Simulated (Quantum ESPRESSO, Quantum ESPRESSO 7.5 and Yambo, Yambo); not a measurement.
**Te2W (2H monolayer): G0W0 with Yambo, start to end**

How does a plane-wave GW calculation on Te2W (2H monolayer) run from the first input to the gap?

Program: Quantum ESPRESSO 7.5 and Yambo 5.3.0. Level of theory: PBE and many-body steps on it, plane waves. Results are calculated unless marked as measured.

## Step 1: Set-up

The cell holds 3 atoms: 1 W and 2 Te. Its edges and angles: a = 3.563 Å, b = 3.563 Å, c = 17.000 Å, α = 90.0°, β = 90.0°, γ = 120.0°. Vacuum lies along c.

The structure was relaxed with PBE. The runs that relaxed it are not among those shown. Spin-orbit coupling is left out unless a step names it.

## Step 2: Ground state

This step: Quantum ESPRESSO 7.5; DFT, PBE, plane waves, norm-conserving pseudopotentials.

The ground-state density comes first.

pw.in

```
&control
  calculation = 'scf'
  prefix = 'x'
  outdir = 'o'
  pseudo_dir = 'pseudo'
/
&system
  ibrav = 0
  nat = 3
  ntyp = 2
  ecutwfc = 88.0
  nbnd = 36
  force_symmorphic = .true.
/
&electrons
  conv_thr = 1e-10
  electron_maxstep = 80
  mixing_beta = 0.5
/
ATOMIC_SPECIES
  W 183.84 W.upf
  Te 127.6 Te.upf
CELL_PARAMETERS angstrom
  3.5631812421 -0.0000000000 0.0000000000
  -1.7815906210 3.0858054739 0.0000000000
  0.0000000000 0.0000000000 17.0000000000
ATOMIC_POSITIONS crystal
  W 0.3333333333 0.6666666667 0.5000000000
  Te 0.6666666667 0.3333333333 0.6068176499
  Te 0.6666666667 0.3333333333 0.3931823501
K_POINTS automatic
  12 12 1 0 0 0
```

Started as:

```sh
OMP_NUM_THREADS=1 mpirun -n 4 pw.x -nk 4 -in pw.in > pw.out
```

Output:

```text
Program PWSCF v.7.5 starts

     This program is part of the open-source Quantum ESPRESSO suite
     for quantum simulation of materials; please cite
         "P. Giannozzi et al., J. Phys.:Condens. Matter 21 395502 (2009);
         "P. Giannozzi et al., J. Phys.:Condens. Matter 29 465901 (2017);
         "P. Giannozzi et al., J. Chem. Phys. 152 154105 (2020);
     in publications or presentations arising from this work. More details at
     Message from routine setup:
     using ibrav=0 with symmetry is DISCOURAGED, use correct ibrav instead

     G-vector sticks info

     bravais-lattice index     =            0
     lattice parameter (alat)  =       6.7334  a.u.
     unit-cell volume          =    1261.3975 (a.u.)^3
     number of atoms/cell      =            3
     number of atomic types    =            2
     number of electrons       =        62.00
     number of Kohn-Sham states=           36
     kinetic-energy cutoff     =      88.0000  Ry
     charge density cutoff     =     352.0000  Ry
     scf convergence threshold =      1.0E-10
     mixing beta               =       0.5000
     number of iterations used =            8  plain     mixing
     Exchange-correlation= PBE
                           (   1   4   3   4   0   0   0)

     celldm(1)=   6.733437  celldm(2)=   0.000000  celldm(3)=   0.000000
     celldm(4)=   0.000000  celldm(5)=   0.000000  celldm(6)=   0.000000

     crystal axes: (cart. coord. in units of alat)
               a(1) = (   1.000000  -0.000000   0.000000 )
               a(2) = (  -0.500000   0.866025   0.000000 )
               a(3) = (   0.000000   0.000000   4.771017 )

     reciprocal axes: (cart. coord. in units 2 pi/alat)
               b(1) = (  1.000000  0.577350 -0.000000 )
               b(2) = (  0.000000  1.154701 -0.000000 )
               b(3) = ( -0.000000 -0.000000  0.209599 )
     Pseudo is Norm-conserving + core correction, Zval = 14.0
     Generated using ONCVPSP code by D. R. Hamann
     Using radial grid of 1396 points,  8 beta functions with:
     Pseudo is Norm-conserving + core correction, Zval = 24.0
     Generated using ONCVPSP code by D. R. Hamann
     Using radial grid of 1294 points,  8 beta functions with:
     W                14.00   183.84000     W ( 1.00)
     Te               24.00   127.60000     Te( 1.00)

     12 Sym. Ops. (no inversion) found

   Cartesian axes

     site n.     atom                  positions (alat units)
         1        W      tau(   1) = (  -0.0000000   0.5773503   2.3855087  )
         2        Te     tau(   2) = (   0.5000000   0.2886751   2.8951376  )
         3        Te     tau(   3) = (   0.5000000   0.2886751   1.8758799  )

     number of k points=    19
                       cart. coord. in units 2pi/alat
        k(    1) = (   0.0000000   0.0000000   0.0000000), wk =   0.0138889
        k(    2) = (   0.0000000   0.0962250   0.0000000), wk =   0.0833333
        k(    3) = (   0.0000000   0.1924501   0.0000000), wk =   0.0833333
        k(    4) = (   0.0000000   0.2886751   0.0000000), wk =   0.0833333
        k(    5) = (   0.0000000   0.3849002   0.0000000), wk =   0.0833333
        k(    6) = (   0.0000000   0.4811252   0.0000000), wk =   0.0833333
        k(    7) = (   0.0000000  -0.5773503   0.0000000), wk =   0.0416667
        k(    8) = (   0.0833333   0.1443376   0.0000000), wk =   0.0833333
        k(    9) = (   0.0833333   0.2405626   0.0000000), wk =   0.1666667
        k(   10) = (   0.0833333   0.3367877   0.0000000), wk =   0.1666667
     [... 7 further rows ...]
        k(   18) = (   0.2500000   0.5292377   0.0000000), wk =   0.1666667
        k(   19) = (   0.3333333   0.5773503   0.0000000), wk =   0.0277778

     Dense  grid:   140513 G-vectors     FFT dimensions: (  45,  45, 192)

     Initial potential from superposition of free atoms

     starting charge      61.9991, renormalised to      62.0000
     Starting wfcs are   36 randomized atomic wfcs

     per-process dynamical memory:   148.2 Mb

     Self-consistent Calculation

     iteration #  1     ecut=    88.00 Ry     beta= 0.50

     Threshold (ethr) on eigenvalues was too large:
     Diagonalizing with lowered threshold

     total energy              =   -1273.64508498 Ry
     estimated scf accuracy    <       0.14896969 Ry

     iteration #  2     ecut=    88.00 Ry     beta= 0.50

     total energy              =   -1273.62019049 Ry
     estimated scf accuracy    <       0.67918985 Ry

     iteration #  3     ecut=    88.00 Ry     beta= 0.50

     total energy              =   -1273.70665451 Ry
     estimated scf accuracy    <       0.00792651 Ry

     iteration #  4     ecut=    88.00 Ry     beta= 0.50

     total energy              =   -1273.70774838 Ry
     estimated scf accuracy    <       0.00071125 Ry

     iteration #  5     ecut=    88.00 Ry     beta= 0.50

     total energy              =   -1273.70782798 Ry
     estimated scf accuracy    <       0.00005605 Ry

     iteration #  6     ecut=    88.00 Ry     beta= 0.50

     total energy              =   -1273.70784182 Ry
     estimated scf accuracy    <       0.00001327 Ry

     iteration #  7     ecut=    88.00 Ry     beta= 0.50

     total energy              =   -1273.70784187 Ry
     estimated scf accuracy    <       0.00000180 Ry

     iteration #  8     ecut=    88.00 Ry     beta= 0.50

     total energy              =   -1273.70784274 Ry
     estimated scf accuracy    <       0.00000122 Ry

     iteration #  9     ecut=    88.00 Ry     beta= 0.50

     total energy              =   -1273.70784270 Ry
     estimated scf accuracy    <       0.00000023 Ry

     iteration # 10     ecut=    88.00 Ry     beta= 0.50

     total energy              =   -1273.70784277 Ry
     estimated scf accuracy    <          8.0E-09 Ry

     iteration # 11     ecut=    88.00 Ry     beta= 0.50

     total energy              =   -1273.70784277 Ry
     estimated scf accuracy    <          3.4E-09 Ry

     iteration # 12     ecut=    88.00 Ry     beta= 0.50

     End of self-consistent calculation

          k = 0.0000 0.0000 0.0000 ( 17489 PWs)   bands (ev):

  -156.3915-156.3915-106.4379-106.4379-106.4379-106.4379-106.3765-106.3764
   -71.1047 -35.2972 -35.2812 -35.2812 -33.7290 -33.7290 -33.7190 -33.7190
   -33.6732 -33.6732 -33.6637 -33.6623 -33.6623 -33.6554 -10.0617  -8.9131
    -2.6471   0.9335   1.0931   1.0931   1.9904   1.9904   2.3958   5.9124
     5.9124   6.1724   6.1724   6.7373

          k = 0.0000 0.0962 0.0000 ( 17521 PWs)   bands (ev):

  -156.3915-156.3915-106.4379-106.4379-106.4379-106.4379-106.3765-106.3764
   -71.1045 -35.2982 -35.2866 -35.2829 -33.7280 -33.7278 -33.7198 -33.7186
   -33.6736 -33.6723 -33.6649 -33.6617 -33.6613 -33.6546  -9.9629  -8.8489
    -2.5328   0.7856   0.8274   1.1736   1.8467   1.9988   2.3847   5.5687
     5.6073   5.9779   6.0294   6.9699

          k = 0.0000 0.1925 0.0000 ( 17517 PWs)   bands (ev):

  -156.3915-156.3915-106.4380-106.4380-106.4379-106.4379-106.3765-106.3764
   -71.1040 -35.3014 -35.3010 -35.2875 -33.7250 -33.7248 -33.7213 -33.7164
   -33.6737 -33.6693 -33.6678 -33.6604 -33.6586 -33.6529  -9.6759  -8.6631
    -2.2080   0.1390   0.4065   1.3992   1.5009   1.8387   2.2872   4.8484
     5.1750   5.5380   6.2869   7.2932

          k = 0.0000 0.2887 0.0000 ( 17561 PWs)   bands (ev):

     [... further k-points ...]

     highest occupied, lowest unoccupied level (ev):     2.9039    3.9555

!    total energy              =   -1273.70784277 Ry
     estimated scf accuracy    <          1.9E-11 Ry

     The total energy is the sum of the following terms:
     one-electron contribution =   -3679.23478734 Ry
     hartree contribution      =    1800.70475183 Ry
     xc contribution           =    -177.81942052 Ry
     ewald contribution        =     782.64161325 Ry

     convergence has been achieved in  12 iterations

     XML data file, charge density, pseudopotentials, collected wavefunctions

=------------------------------------------------------------------------------=
   JOB DONE.
=------------------------------------------------------------------------------=
```

Elapsed: 88 s, on 4 MPI ranks of Arm Neoverse V1, shared host; peak memory 0.9 GiB.

Numbers from this step:

| Item | Value |
| --- | --- |
| total energy | -17329.6780 eV |
| gap | 1.052 eV |
| k of the valence top | 0.3333, 0.3333, 0 |
| k of the conduction bottom | 0.3333, 0.3333, 0 |
| least direct gap | 1.052 eV |

The gap is direct, at (0.333, 0.333, 0.000).

## Step 3: Bands along the symmetry lines

Levels along a band path, at the cheap level, show where the edges lie and whether the meshes to come will hold them.

pw.in

```
&control
  calculation = 'bands'
  prefix = 'x'
  outdir = 'o'
  pseudo_dir = 'pseudo'
/
&system
  ibrav = 0
  nat = 3
  ntyp = 2
  ecutwfc = 88.0
  nbnd = 37
  force_symmorphic = .true.
/
&electrons
  conv_thr = 1e-9
  electron_maxstep = 80
  diago_full_acc = .true.
  diago_thr_init = 5e-6
/
ATOMIC_SPECIES
  W 183.84 W.upf
  Te 127.6 Te.upf
CELL_PARAMETERS angstrom
  3.5631812421 -0.0000000000 0.0000000000
  -1.7815906210 3.0858054739 0.0000000000
  0.0000000000 0.0000000000 17.0000000000
ATOMIC_POSITIONS crystal
  W 0.3333333333 0.6666666667 0.5000000000
  Te 0.6666666667 0.3333333333 0.6068176499
  Te 0.6666666667 0.3333333333 0.3931823501
K_POINTS crystal
  25
  0.00000000 0.00000000 0.00000000 1
  0.06250000 0.00000000 0.00000000 1
  0.12500000 0.00000000 0.00000000 1
  0.18750000 0.00000000 0.00000000 1
  0.25000000 0.00000000 0.00000000 1
  0.31250000 0.00000000 0.00000000 1
  0.37500000 0.00000000 0.00000000 1
  0.43750000 0.00000000 0.00000000 1
  0.50000000 0.00000000 0.00000000 1
  0.47916667 0.04166667 0.00000000 1
  0.45833333 0.08333333 0.00000000 1
  0.43750000 0.12500000 0.00000000 1
  0.41666666 0.16666666 0.00000000 1
  0.39583333 0.20833333 0.00000000 1
  0.37500000 0.25000000 0.00000000 1
  0.35416666 0.29166666 0.00000000 1
  0.33333333 0.33333333 0.00000000 1
  0.29166666 0.29166666 0.00000000 1
  0.25000000 0.25000000 0.00000000 1
  0.20833333 0.20833333 0.00000000 1
  0.16666666 0.16666666 0.00000000 1
  0.12500000 0.12500000 0.00000000 1
  0.08333333 0.08333333 0.00000000 1
  0.04166667 0.04166667 0.00000000 1
  0.00000000 0.00000000 0.00000000 1
```

Output:

```text
[banner, memory and clock lines left out]
Program PWSCF v.7.5 starts

     Atomic positions and unit cell read from directory:
     o/x.save/

     Message from routine setup:
     using ibrav=0 with symmetry is DISCOURAGED, use correct ibrav instead

     G-vector sticks info

     bravais-lattice index     =            0
     lattice parameter (alat)  =       6.7334  a.u.
     unit-cell volume          =    1261.3975 (a.u.)^3
     number of atoms/cell      =            3
     number of atomic types    =            2
     number of electrons       =        62.00
     number of Kohn-Sham states=           37
     kinetic-energy cutoff     =      88.0000  Ry
     charge density cutoff     =     352.0000  Ry
     Exchange-correlation= PBE
                           (   1   4   3   4   0   0   0)

     celldm(1)=   6.733437  celldm(2)=   0.000000  celldm(3)=   0.000000
     celldm(4)=   0.000000  celldm(5)=   0.000000  celldm(6)=   0.000000

     crystal axes: (cart. coord. in units of alat)
               a(1) = (   1.000000  -0.000000   0.000000 )
               a(2) = (  -0.500000   0.866025   0.000000 )
               a(3) = (   0.000000   0.000000   4.771017 )

     reciprocal axes: (cart. coord. in units 2 pi/alat)
               b(1) = (  1.000000  0.577350 -0.000000 )
               b(2) = (  0.000000  1.154701 -0.000000 )
               b(3) = ( -0.000000 -0.000000  0.209599 )
     Pseudo is Norm-conserving + core correction, Zval = 14.0
     Generated using ONCVPSP code by D. R. Hamann
     Using radial grid of 1396 points,  8 beta functions with:
     Pseudo is Norm-conserving + core correction, Zval = 24.0
     Generated using ONCVPSP code by D. R. Hamann
     Using radial grid of 1294 points,  8 beta functions with:
     W                14.00   183.84000     W ( 1.00)
     Te               24.00   127.60000     Te( 1.00)

     12 Sym. Ops. (no inversion) found

   Cartesian axes

     site n.     atom                  positions (alat units)
         1        W      tau(   1) = (  -0.0000000   0.5773503   2.3855087  )
         2        Te     tau(   2) = (   0.5000000   0.2886751   2.8951376  )
         3        Te     tau(   3) = (   0.5000000   0.2886751   1.8758799  )

     number of k points=    25
                       cart. coord. in units 2pi/alat
        k(    1) = (   0.0000000   0.0000000   0.0000000), wk =   0.0800000
        k(    2) = (   0.0625000   0.0360844   0.0000000), wk =   0.0800000
        k(    3) = (   0.1250000   0.0721688   0.0000000), wk =   0.0800000
[...]
[... 13 further rows ...]
        k(   24) = (   0.0416667   0.0721688   0.0000000), wk =   0.0800000
        k(   25) = (   0.0000000   0.0000000   0.0000000), wk =   0.0800000

     Dense  grid:   140513 G-vectors     FFT dimensions: (  45,  45, 192)

     The potential is recalculated from file :
     o/x.save/charge-density

     Starting wfcs are   36 randomized atomic wfcs +    1 random wfcs

     Band Structure Calculation

     End of band structure calculation

          k = 0.0000 0.0000 0.0000 ( 17489 PWs)   bands (ev):

  -156.3915-156.3915-106.4379-106.4379-106.4379-106.4379-106.3765-106.3764
   -71.1047 -35.2972 -35.2812 -35.2812 -33.7290 -33.7290 -33.7190 -33.7190
   -33.6732 -33.6732 -33.6637 -33.6623 -33.6623 -33.6554 -10.0617  -8.9131
    -2.6471   0.9335   1.0931   1.0931   1.9904   1.9904   2.3958   5.9124
     5.9124   6.1724   6.1724   6.7373   7.3543

          k = 0.0625 0.0361 0.0000 ( 17517 PWs)   bands (ev):

  -156.3915-156.3915-106.4379-106.4379-106.4379-106.4379-106.3765-106.3764
[...]
5.8064   5.9806   6.0592   6.8974   7.4234

          k = 0.1250 0.0722 0.0000 ( 17521 PWs)   bands (ev):

  -156.3915-156.3915-106.4380-106.4380-106.4379-106.4379-106.3765-106.3764
[...]
5.3226   5.7728   6.1512   7.1218   7.6194

[...]
k = 0.0417 0.0722 0.0000 ( 17518 PWs)   bands (ev):

  -156.3915-156.3915-106.4379-106.4379-106.4379-106.4379-106.3765-106.3764
[...]
5.7207   6.0028   6.0158   6.9324   7.4460

          k = 0.0000 0.0000 0.0000 ( 17489 PWs)   bands (ev):

  -156.3915-156.3915-106.4379-106.4379-106.4379-106.4379-106.3765-106.3764
[...]
-33.6732 -33.6732 -33.6637 -33.6623 -33.6623 -33.6554 -10.0617  -8.9131
    -2.6471   0.9335   1.0931   1.0931   1.9904   1.9904   2.3958   5.9124
     5.9124   6.1724   6.1724   6.7373   7.3543

     XML data file, pseudopotentials, collected wavefunctions
```

The job ended after 25 s (4 MPI ranks; peak memory 0.64 GiB; 98 s of CPU time).

This step gave:

| Quantity | Value |
| --- | --- |
| gap | 1.052 eV |
| k of the valence top | 0.3333, 0.3333, 0 |
| k of the conduction bottom | 0.3333, 0.3333, 0 |
| least direct gap | 1.052 eV |

The gap is 1.052 eV, as in the run before at this level.

Electronic bands along the path, in eV, zero at the top of the highest filled band:

```
  point  band 28  band 29  band 30  band 31  band 32  band 33  band 34  band 35
      Γ    -1.81    -0.91    -0.91    -0.51     3.01     3.01     3.27     3.27
halfway    -1.80    -1.41    -1.18    -0.89     1.58     2.18     2.37     3.63
      M    -2.44    -1.81    -0.97    -0.56     1.70     2.02     2.88     3.39
halfway    -2.87    -2.46    -1.80    -0.31     1.55     2.25     2.61     3.54
      K    -3.20    -3.17    -1.89     0.00     1.05     2.07     2.79     4.20
halfway    -2.64    -1.71    -1.08    -0.63     1.34     1.94     2.13     3.65
      Γ    -1.81    -0.91    -0.91    -0.51     3.01     3.01     3.27     3.27
```

(Part 1 of 3 ends here.)

[Paths, hosts, dates, memory and timing lines, banners, echoed tables and standing remarks are left out of the program output.]

[Logs are printed without paths, hosts, clocks, repeated set-up lines and the standing remarks that a program may print on its own settings, such as how far it seeks lower states.]

[Runs of the session that timed out or met a known fault of the program may be left out.]

[Hosts, paths, dates, database ids (printed as entryN), source tags and the programs' standing remarks are cut or masked in the printed files.]
